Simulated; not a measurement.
Computed results, one entry a study.

### SiBi (hypothetical, Fm-3m): thermal expansion from first principles

Symmetry: Fm-3m, No. 225, cubic system. The conventional cell has a = 5.798 Å, b = 5.798 Å, c = 5.798 Å, α = 90.00°, β = 90.00°, γ = 90.00°. Nearest to Si lie 6 Bi at 2.90 Å. Nearest to Bi lie 6 Si at 2.90 Å. Farther neighbours are not listed.

| Quantity | Value |
| --- | --- |
| method | DFT PBEsol, scalar-relativistic, plane waves, PAW (and 1 further level or step) |
| program | unnamed code |
| settings of one run | cutoff 487.2 eV, 12×12×12 k-mesh, Methfessel-Paxton occupations, smearing width 0.2 eV, highest temperature 800 K, 2×2×2 q-mesh |
| cost | 10 runs, 75 min in all on 4 threads of Arm Neoverse V1, shared host (the runs of this entry) |
| notes | The structure was built from a prototype and need not be the compound’s stable phase. The program’s warnings: thermal expansion settings. The q-mesh is coarse, and the expansion can converge slowly with it. Between 298.15 and 800 K the bulk modulus falls by 38 % and the Grüneisen parameter grows; in this range the quasi-harmonic approximation, which lacks anharmonicity at fixed volume, tends to overshoot. C_P at room temperature is 102 % of the classical 3R an atom; C_V is 98 %, and the rest is expansion work. In this metal the study includes the electrons’ free energy, which adds a term that grows with temperature, so the heat capacities need not level off at 3R. |
| settings of these figures | PBEsol, 487.2 eV, k 12×12×12, q 2×2×2 |
| C_P at 298 K | 25.35 J/mol-atom/K |
| entropy at 298 K | 42.24 J/mol-atom/K |
| isothermal bulk modulus at 298 K | 60.21 GPa |
| volume at 298 K | 24.79 Å³/atom |

No expansion can be quoted for SiBi (hypothetical): by the log the coefficient moves by up to 175 × 10⁻⁶/K with the way the phonon sums are taken, more than any value in its table, so a denser q-mesh is needed. The relaxation moved the crystal from R-3m to Fm-3m; the results are of the latter.

[Hosts, paths, dates, database ids (printed as entryN), source tags and the programs' standing remarks are cut or masked in the printed files.]

[A step with changed settings may run another functional than the one named; its input shows which.]
